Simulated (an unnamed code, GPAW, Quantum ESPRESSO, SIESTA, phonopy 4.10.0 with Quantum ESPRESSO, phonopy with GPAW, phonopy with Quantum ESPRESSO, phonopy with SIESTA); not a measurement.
**BaSi3 (Fm-3m): frozen phonons in the unit cell**

Is this structure of BaSi3 (Fm-3m) stable at the zone centre, and do the programs agree?

Calculated with Quantum ESPRESSO 7.5; DFT PBE, plane waves, GBRV ultrasoft pseudopotentials (first level).

The structure was built from a prototype and need not be the compound's stable phase.

## Step 1: Starting point

The structure is cubic, space group Fm-3m (No. 225). Conventional cell: a = 7.457 Å, b = 7.457 Å, c = 7.457 Å, α = 90.00°, β = 90.00°, γ = 90.00°. Nearest to Ba lie 14 Si at 3.23 to 3.73 Å. Nearest to Si lie 8 Si at 3.23 Å and 6 Ba at 3.73 Å. Nearest to Si lie 4 Si at 3.23 Å and 4 Ba at 3.23 Å. Farther neighbours are not listed.

## Step 2: A probe with smearing

A cheap run with smearing and empty bands tells whether the crystal has a gap, which sets the smearing width and the k meshes later on.

This step: DFT PBE, scalar-relativistic, plane waves, PAW; PAW set soft_1 (unnamed code).

File input.yaml:

```yaml
crystal:
  lattice:
    - [-3.72867901, 0.0, 3.72867901]
    - [0.0, 3.72867901, 3.72867901]
    - [-3.72867901, 3.72867901, 0.0]
  atoms:
    - { symbol: Ba, position: [0.0, 0.0, 0.0] }
    - { symbol: Si, position: [0.5, 0.5, 0.5] }
    - { symbol: Si, position: [0.75, 0.75, 0.75] }
    - { symbol: Si, position: [0.25, 0.25, 0.25] }
kpoints:
  mp_grid: { grid: [4, 4, 4] }
hamiltonian:
  xc: pbe
  pseudopotentials: { kind: paw, paw: { folder: soft_1 } }
scf:
  occupations: { method: gaussian, width: 0.1 }
output:
  forces: true
  stress: true
  eigenvalues: true
```

Started as:

```bash
dft run input.yaml --threads 4 --pin off --max-ram 9216MiB --backend cpu --events-out ev --progress --plain --runs-dir out
```

Numbers of over 12 decimals in the logs are rounded to 6 here.

Log:

```text
Engine: dft, aarch64-unknown-linux-gnu
Pseudopotentials: kind: paw
Pseudopotential: Ba, paw, valence charge 10, recommended cutoff 420 eV (normal), soft_1/Ba.paw
Pseudopotential: Si, paw, valence charge 4, recommended cutoff 420 eV (normal), soft_1/Si.paw
Functional definition: PBE
  parameter kappa = 0.804
  parameter beta = 0.066725
  exchange = pbe_x(kappa = kappa, mu = beta*pi^2/3)
  correlation = pbe_c(beta = beta)
Crystal: 4 atoms, lattice volume = 103.680 Å³
Basis set: ecut = 420 eV, 2085 PW (Γ), exchange–correlation on 72×72×72 points (8 copies of the dense FFT grid, shifted against one another)
Bands: 15, of which v1, the nominal top of the filled ones, is band 11 counted from 1 (10 counted from 0)
Symmetry: 48 space group operations
Space group: Fm-3m (ITA 225), of the structure as read, at distance tolerance 4.7e-5 Å
k-points: 8 of 64
[...]
E_smearing   = -0.020401  (= −TS)
  E_closure    = -0.000000  (closes the sum)
  Σ components = -7854.951490   (vs F -7854.951490, Δ=0.00e0)
--- Forces (eV/Å), atoms counted from 1 ---
  atom   1  Ba     0.00000000     0.00000000     0.00000000
  atom   2  Si    -0.00000000    -0.00000000    -0.00000000
  atom   3  Si    -0.00000000     0.00000000    -0.00000000
  atom   4  Si     0.00000000    -0.00000000     0.00000000
  max |Σ_I F_I| component: 5.55e-17 eV/Å
--- Stress (GPa, compression-positive) ---
       -4.115734       0.000000       0.000000
        0.000000      -4.115734      -0.000000
       -0.000000       0.000000      -4.115734
  P = ⅓ Tr σ = -4.1157 GPa (-41.157 kbar)
--- Band table (eV; the first three rows and the last of 8) ---
  k-point 0: bands = [... 7 lower, 4.9513, 4.9513, 4.9513, 6.2263, 6.2263, 6.2263, 8.8391, 8.8391]
  k-point 1: bands = [... 7 lower, 4.8406, 4.8406, 5.9250, 6.2777, 6.2777, 8.3547, 8.7569, 9.5444]
  k-point 2: bands = [... 7 lower, 4.5871, 4.5871, 6.2144, 7.0809, 7.0809, 8.5302, 8.5302, 8.8013]
  k-point 7: bands = [... 7 lower, 3.8046, 5.9379, 5.9379, 7.6088, 8.2523, 8.8007, 9.0215, 9.7131]
[key lines of the parts left out:]
SCF converged after 6 iterations
Free energy (F): -7854.951490 eV
Fermi energy:    7.360042 eV
```

Elapsed: 0.36 s, on 4 threads of Arm Neoverse V2, shared host; peak memory 0.33 GiB.

Worked out from the results:

```
pressure          : -4.116 GPa
volume per atom   : 25.92 Å³
gap on the k-mesh : 0 eV
```

No gap opens on this mesh, so smearing is kept; the start stands at -4.1 GPa.

## Step 3: The level's own cell, Quantum ESPRESSO PBE

A level has its own equilibrium cell, which is sought here; levels that aren't relaxed below take the first one's cell. Plane waves with GBRV ultrasoft potentials: the basis doesn't move with the atoms and converges with the cutoff.

This step: DFT PBE, plane waves, GBRV ultrasoft pseudopotentials (Quantum ESPRESSO 7.5).

File relax.py:

```python
import os
import numpy as np
from ase.io import read, write
from ase.calculators.espresso import Espresso, EspressoProfile
from ase.constraints import FixSymmetry
from ase.optimize import BFGS
from ase.filters import FrechetCellFilter

def calculator(label):
    return Espresso(profile=EspressoProfile(command='mpirun -n 4 pw.x -nk 4', pseudo_dir=os.path.abspath('pseudo')), directory=label,
                    pseudopotentials={'Ba': 'Ba.upf', 'Si': 'Si.upf'}, kpts=(10, 10, 10),
                    input_data=dict(ecutwfc=54.0, ecutrho=324.0, occupations='smearing', smearing='fd', degauss=0.00735, conv_thr=1e-10,
                                    mixing_beta=0.7, electron_maxstep=200, tprnfor=True, tstress=True, disk_io='none'))

atoms = read('POSCAR')
atoms.set_constraint(FixSymmetry(atoms, symprec=1e-3))
atoms.calc = calculator('relax')
opt = BFGS(FrechetCellFilter(atoms), trajectory='relax.traj')
if not opt.run(fmax=0.002, steps=80):
    raise RuntimeError('relaxation not converged')
print('cell', atoms.cell.cellpar().round(4), 'volume per atom', round(atoms.get_volume() / len(atoms), 4))
```

File POSCAR:

```
Ba Si
 1.0000000000000000
    -3.7286790100000000    0.0000000000000000    3.7286790100000000
     0.0000000000000000    3.7286790100000000    3.7286790100000000
    -3.7286790100000000    3.7286790100000000    0.0000000000000000
 Ba  Si 
   1   3
Direct
 -0.0000000000000000  0.0000000000000000 -0.0000000000000000
  0.5000000000000000  0.5000000000000000  0.5000000000000000
  0.7500000000000000  0.7500000000000000  0.7500000000000000
  0.2500000000000000  0.2500000000000000  0.2500000000000000
```

Started as:

```bash
python relax.py
```

Log:

```text
[clock times left out]
Step          Energy          fmax
BFGS:    0    -1345.660026        0.659294
BFGS:    1    -1345.678139        0.625540
BFGS:    2    -1345.824197        0.096671
BFGS:    3    -1345.827246        0.011583
BFGS:    4    -1345.827282        0.000190
cell [ 5.0625  5.0625  5.0625 60.     60.     60.    ] volume per atom 22.9356
```

Relaxation path:

```tsv
step	energy less that of the first step (eV)	volume (Å³)
1	0.0000	103.68
2	-0.0181	102.95
3	-0.1642	90.32
4	-0.1672	91.91
5	-0.1673	91.74
```

```tsv
conventional cell, symmetrised	before	after	change
a (Å)	7.457	7.159	-4.0 %
b (Å)	7.457	7.159	-4.0 %
c (Å)	7.457	7.159	-4.0 %
volume (Å³/atom)	25.92	22.94	-11.5 %
```

Final coordinates:

```xyz
4
Lattice="-3.5797 0.0000 3.5797 0.0000 3.5797 3.5797 -3.5797 3.5797 0.0000" Properties=species:S:1:pos:R:3 pbc="T T T"
Ba    0.0000    0.0000    0.0000
Si   -3.5797    3.5797    3.5797
Si   -5.3696    5.3696    5.3696
Si   -1.7899    1.7899    1.7899
```

Numbers from this step:

```yaml
volume_per_atom: 22.94 Å³
```

The cutoff is raised for this step, since the stress converges more slowly than the forces and a low one would shrink the cell.

## Step 4: Displaced cells, Quantum ESPRESSO PBE (own cell)

At the zone centre all cells move alike, so single atoms of the unit cell are moved, by 0.02 Å along the few directions that symmetry leaves unlike.

File forces.py:

```python
import os
import numpy as np
from ase.io import read, write
from ase.calculators.espresso import Espresso, EspressoProfile
from glob import glob

def calculator(label):
    return Espresso(profile=EspressoProfile(command='mpirun -n 4 pw.x -nk 4', pseudo_dir=os.path.abspath('pseudo')), directory=label,
                    pseudopotentials={'Ba': 'Ba.upf', 'Si': 'Si.upf'}, kpts=(10, 10, 10),
                    input_data=dict(ecutwfc=40.0, ecutrho=240.0, occupations='smearing', smearing='fd', degauss=0.00735, conv_thr=1e-10,
                                    mixing_beta=0.7, electron_maxstep=200, tprnfor=True, tstress=False, disk_io='none'))

forces = []
for name in sorted(glob('POSCAR-*')):
    atoms = read(name, format='vasp')
    atoms.calc = calculator(name.replace('POSCAR', 'disp'))
    forces.append(atoms.get_forces())
    print(name, 'energy', round(atoms.get_potential_energy(), 6), 'eV  largest force', round(float(abs(forces[-1]).max()), 5), 'eV/A', flush=True)
np.save('forces.npy', np.array(forces))
```

File POSCAR:

```
Ba Si
 1.0000000000000000
    -3.5797005999999985    0.0000000000000000    3.5797005999999985
     0.0000000000000000    3.5797005999999976    3.5797005999999980
    -3.5797005999999985    3.5797005999999976    0.0000000000000000
 Ba  Si 
   1   3
Direct
 -0.0000000000000000  0.0000000000000000  0.0000000000000000
  0.5000000000000000  0.4999999999999999  0.5000000000000000
  0.7500000000000001  0.7499999999999999  0.7499999999999999
  0.2500000000000000  0.2500000000000000  0.2500000000000000
```

File displace.py:

```python
import phonopy
from phonopy.interface.calculator import read_crystal_structure, write_supercells_with_displacements

cell, info = read_crystal_structure('POSCAR', interface_mode='vasp')
ph = phonopy.Phonopy(cell, supercell_matrix=[1, 1, 1], primitive_matrix='P')
ph.generate_displacements(distance=0.02)
write_supercells_with_displacements('vasp', ph.supercell, ph.supercells_with_displacements)
ph.save('phonopy_disp.yaml')
print(len(ph.supercells_with_displacements), 'displaced supercells of', len(ph.supercell), 'atoms')
```

Started as:

```bash
python displace.py
python forces.py
```

Log:

```text
POSCAR-001 energy -1345.82188 eV  largest force 0.09439 eV/A
POSCAR-002 energy -1345.823108 eV  largest force 0.01123 eV/A
POSCAR-003 energy -1345.822761 eV  largest force 0.04158 eV/A
```

The largest force components lie between 0.011 and 0.094 eV/Å. The forces are taken at 40 Ry, well under the cutoff of the relaxation, so they carry a larger basis error.

## Step 5: From forces to phonons, Quantum ESPRESSO PBE (own cell)

Forces over shifts give the constants, symmetry fills in the rest, and the drift of the forces is removed so that the acoustic modes vanish at Γ.

File phonons.py:

```python
import numpy as np
import phonopy

ph = phonopy.load('phonopy_disp.yaml', produce_fc=False, is_nac=False)
f = np.load('forces.npy')
ph.forces = f - f.mean(axis=1, keepdims=True)
ph.produce_force_constants()
ph.symmetrize_force_constants()
ph.run_qpoints([[0, 0, 0]])
print('THz', np.round(ph.qpoints.frequencies[0], 3))
ph.set_irreps([0, 0, 0], degeneracy_tolerance=0.05)
ph.show_irreps()
```

Started as:

```bash
python phonons.py
```

Log:

```text
THz [-0.    -0.     0.     2.225  2.225  2.225  3.87   3.87   3.87   6.
  6.     6.   ]

-------------------------------
  Irreducible representations
-------------------------------
q-point: [0. 0. 0.]
Point group: m-3m
Point group at q-point: m-3m

Original rotation matrices:

     1         2         3         4         5         6
 --------  --------  --------  --------  --------  --------
  1  0  0  -1  0  0   1  1  1  -1 -1 -1   0  1  0   0 -1  0
  0  1  0   0 -1  0   0  0 -1   0  0  1   1  0  0  -1  0  0
  0  0  1   0  0 -1  -1  0  0   1  0  0  -1 -1 -1   1  1  1

     7         8         9        10        11        12
 --------  --------  --------  --------  --------  --------
  0  0 -1   0  0  1   0  0  1   0  0 -1  -1  0  0   1  0  0
  1  1  1  -1 -1 -1  -1 -1 -1   1  1  1   0 -1  0   0  1  0
  0 -1  0   0  1  0   1  0  0  -1  0  0   1  1  1  -1 -1 -1

    13        14        15        16        17        18
 --------  --------  --------  --------  --------  --------
 -1 -1 -1   1  1  1   0 -1  0   0  1  0   0  0  1   0  0 -1
  0  0  1   0  0 -1  -1  0  0   1  0  0   0  1  0   0 -1  0
  0  1  0   0 -1  0   0  0 -1   0  0  1  -1 -1 -1   1  1  1

    19        20        21        22        23        24
 --------  --------  --------  --------  --------  --------
 -1  0  0   1  0  0  -1 -1 -1   1  1  1   0 -1  0   0  1  0
  0  0 -1   0  0  1   1  0  0  -1  0  0   1  1  1  -1 -1 -1
  0 -1  0   0  1  0   0  0  1   0  0 -1  -1  0  0   1  0  0

    25        26        27        28        29        30
 --------  --------  --------  --------  --------  --------
  1  0  0  -1  0  0   1  1  1  -1 -1 -1   0  1  0   0 -1  0
 -1 -1 -1   1  1  1   0 -1  0   0  1  0   0  0  1   0  0 -1
  0  1  0   0 -1  0   0  0 -1   0  0  1   1  0  0  -1  0  0

    31        32        33        34        35        36
 --------  --------  --------  --------  --------  --------
  0  0 -1   0  0  1  -1 -1 -1   1  1  1   0 -1  0   0  1  0
[...]
37        38        39        40        41        42
 --------  --------  --------  --------  --------  --------
[...]
43        44        45        46        47        48
 --------  --------  --------  --------  --------  --------
[...]
Transformation matrix:

-0.500  0.000 -0.500
 0.000  0.500  0.500
 0.500  0.500  0.000

Rotation matrices after transformation matrix:

     E         i        C4        S4       C4^2       sgh
 --------  --------  --------  --------  --------  --------
[...]
C4        S4       C4^2       sgh       C2        sgd
 --------  --------  --------  --------  --------  --------
[...]
C4^2       sgh       C2        sgd       C3        S6
 --------  --------  --------  --------  --------  --------
[...]
C2        sgd       C3        S6        C4        S4
 --------  --------  --------  --------  --------  --------
[...]
C3        S6        C2        sgd       C3        S6
 --------  --------  --------  --------  --------  --------
[...]
C4        S4        C3        S6        C4        S4
 --------  --------  --------  --------  --------  --------
[...]
0  1  0   0 -1  0   0  0  1   0  0 -1   0  0  1   0  0 -1
  1  0  0  -1  0  0   1  0  0  -1  0  0   0 -1  0   0  1  0

    C3        S6        C2        sgd       C3        S6
 --------  --------  --------  --------  --------  --------
  0 -1  0   0  1  0  -1  0  0   1  0  0   0 -1  0   0  1  0
  0  0  1   0  0 -1   0  0  1   0  0 -1   0  0 -1   0  0  1
 -1  0  0   1  0  0   0  1  0   0 -1  0   1  0  0  -1  0  0

    C2        sgd       C3        S6        C4        S4
 --------  --------  --------  --------  --------  --------
 -1  0  0   1  0  0   0  1  0   0 -1  0   1  0  0  -1  0  0
  0  0 -1   0  0  1   0  0 -1   0  0  1   0  0 -1   0  0  1
  0 -1  0   0  1  0  -1  0  0   1  0  0   0  1  0   0 -1  0

Character table:

  1 (  -0.000): T1u
    ( 3,   0.0) ( 3, 180.0) ( 1,   0.0) ( 1, 180.0) ( 1, 180.0) ( 1,   0.0)
    ( 1,   0.0) ( 1, 180.0) ( 1, 180.0) ( 1,   0.0) ( 1, 180.0) ( 1,   0.0)
    ( 1, 180.0) ( 1,   0.0) ( 1, 180.0) ( 1,   0.0) ( 0,   0.0) ( 0,   0.0)
    ( 1, 180.0) ( 1,   0.0) ( 0,   0.0) ( 0,   0.0) ( 1,   0.0) ( 1, 180.0)
    ( 0,   0.0) ( 0,   0.0) ( 1, 180.0) ( 1,   0.0) ( 0,   0.0) ( 0,   0.0)
    ( 1,   0.0) ( 1, 180.0) ( 0,   0.0) ( 0,   0.0) ( 1,   0.0) ( 1, 180.0)
    ( 0,   0.0) ( 0,   0.0) ( 1, 180.0) ( 1,   0.0) ( 0,   0.0) ( 0,   0.0)
    ( 1, 180.0) ( 1,   0.0) ( 0,   0.0) ( 0,   0.0) ( 1,   0.0) ( 1, 180.0)

  4 (   2.225): T1u
    ( 3,   0.0) ( 3, 180.0) ( 1,   0.0) ( 1, 180.0) ( 1, 180.0) ( 1,   0.0)
    ( 1,   0.0) ( 1, 180.0) ( 1, 180.0) ( 1,   0.0) ( 1, 180.0) ( 1,   0.0)
    ( 1, 180.0) ( 1,   0.0) ( 1, 180.0) ( 1,   0.0) ( 0,   0.0) ( 0,   0.0)
    ( 1, 180.0) ( 1,   0.0) ( 0,   0.0) ( 0,   0.0) ( 1,   0.0) ( 1, 180.0)
    ( 0,   0.0) ( 0,   0.0) ( 1, 180.0) ( 1,   0.0) ( 0,   0.0) ( 0,   0.0)
    ( 1,   0.0) ( 1, 180.0) ( 0,   0.0) ( 0,   0.0) ( 1,   0.0) ( 1, 180.0)
    ( 0,   0.0) ( 0,   0.0) ( 1, 180.0) ( 1,   0.0) ( 0,   0.0) ( 0,   0.0)
    ( 1, 180.0) ( 1,   0.0) ( 0,   0.0) ( 0,   0.0) ( 1,   0.0) ( 1, 180.0)

  7 (   3.870): T2g
[...]
10 (   6.000): T1u
    ( 3,   0.0) ( 3, 180.0) ( 1,   0.0) ( 1, 180.0) ( 1, 180.0) ( 1,   0.0)
    ( 1,   0.0) ( 1, 180.0) ( 1, 180.0) ( 1,   0.0) ( 1, 180.0) ( 1,   0.0)
    ( 1, 180.0) ( 1,   0.0) ( 1, 180.0) ( 1,   0.0) ( 0,   0.0) ( 0,   0.0)
    ( 1, 180.0) ( 1,   0.0) ( 0,   0.0) ( 0,   0.0) ( 1,   0.0) ( 1, 180.0)
    ( 0,   0.0) ( 0,   0.0) ( 1, 180.0) ( 1,   0.0) ( 0,   0.0) ( 0,   0.0)
    ( 1,   0.0) ( 1, 180.0) ( 0,   0.0) ( 0,   0.0) ( 1,   0.0) ( 1, 180.0)
    ( 0,   0.0) ( 0,   0.0) ( 1, 180.0) ( 1,   0.0) ( 0,   0.0) ( 0,   0.0)
    ( 1, 180.0) ( 1,   0.0) ( 0,   0.0) ( 0,   0.0) ( 1,   0.0) ( 1, 180.0)
```

Numbers from this step:

* highest optical zone-centre mode (no LO-TO term): 200.1 cm⁻¹
* lowest optical zone-centre mode: 74.22 cm⁻¹

No LO-TO term; unit eigenvectors of the mass-weighted matrix. Modes at Γ, with each element's share of the kinetic energy:

```tsv
mode	frequency (cm⁻¹)	symmetry	Ba %	Si %
1	0.0	T1u	62	38
2	0.0	T1u	62	38
3	0.0	T1u	62	38
4	74.2	T1u	6	94
5	74.2	T1u	6	94
6	74.2	T1u	6	94
7	129.1	T2g	0	100
8	129.1	T2g	0	100
9	129.1	T2g	0	100
10	200.1	T1u	32	68
11	200.1	T1u	32	68
12	200.1	T1u	32	68
```

Displacements in mode 4 (74.2 cm⁻¹), the largest set to 1:
```
Ba1  0.00  0.01 -0.12
Si2  0.00 -0.09  1.00
Si3  0.00  0.02 -0.21
Si4  0.00  0.02 -0.21
```

Displacements in mode 11 (200.1 cm⁻¹), the largest set to 1:
```
Ba1 -0.44  0.00  0.00
Si2  0.17  0.00  0.00
Si3  1.00  0.00  0.00
Si4  1.00  0.00  0.00
```

The lowest optical mode at Γ lies at 74 cm⁻¹.

## Step 6: Forces on displaced atoms, GPAW PBE

Plane waves don't move with the atoms and converge with the cutoff; the PAW setups add fixed atomic parts.

This step: DFT PBE, scalar-relativistic, plane waves, GPAW PAW setups (GPAW 26.7.0).

File forces.py:

```python
import os
import numpy as np
from ase.io import read, write
from gpaw import GPAW, PW, FermiDirac
from glob import glob
from ase.parallel import parprint, world

def calculator(label):
    return GPAW(mode=PW(600), xc='PBE', kpts={'size': (10, 10, 10), 'gamma': True}, occupations=FermiDirac(0.1),
                convergence={'forces': 1e-4, 'density': 1e-7}, maxiter=200, txt=label + '.txt')

forces = []
for name in sorted(glob('POSCAR-*')):
    atoms = read(name, format='vasp')
    atoms.calc = calculator(name.replace('POSCAR', 'disp'))
    forces.append(atoms.get_forces())
    parprint(name, 'energy', round(atoms.get_potential_energy(), 6), 'eV  largest force', round(float(abs(forces[-1]).max()), 5), 'eV/A', flush=True)
if world.rank == 0:
    np.save('forces.npy', np.array(forces))
```

POSCAR is that of step 4.

displace.py is that of step 4.

Started as:

```bash
python displace.py
mpirun -n 4 gpaw python forces.py
```

Log:

```text
POSCAR-001 energy -15.91611 eV  largest force 0.09693 eV/A
POSCAR-002 energy -15.91738 eV  largest force 0.01177 eV/A
POSCAR-003 energy -15.917013 eV  largest force 0.04258 eV/A
```

Worked out from the results:

```yaml
net_force_left_over_by_displaced_cell: 0, 0, 0 eV/Å
```

The largest force components lie between 0.012 and 0.097 eV/Å.

(Continued in part 2 of 3.)

[Host names and launcher messages were left out of these logs when they were recorded.]

[Logs are printed without paths, hosts, clocks, repeated set-up lines and the standing remarks that a program may print on its own settings, such as how far it seeks lower states.]

[Hosts, paths, dates, database ids (printed as entryN), source tags and the programs' standing remarks are cut or masked in the printed files.]
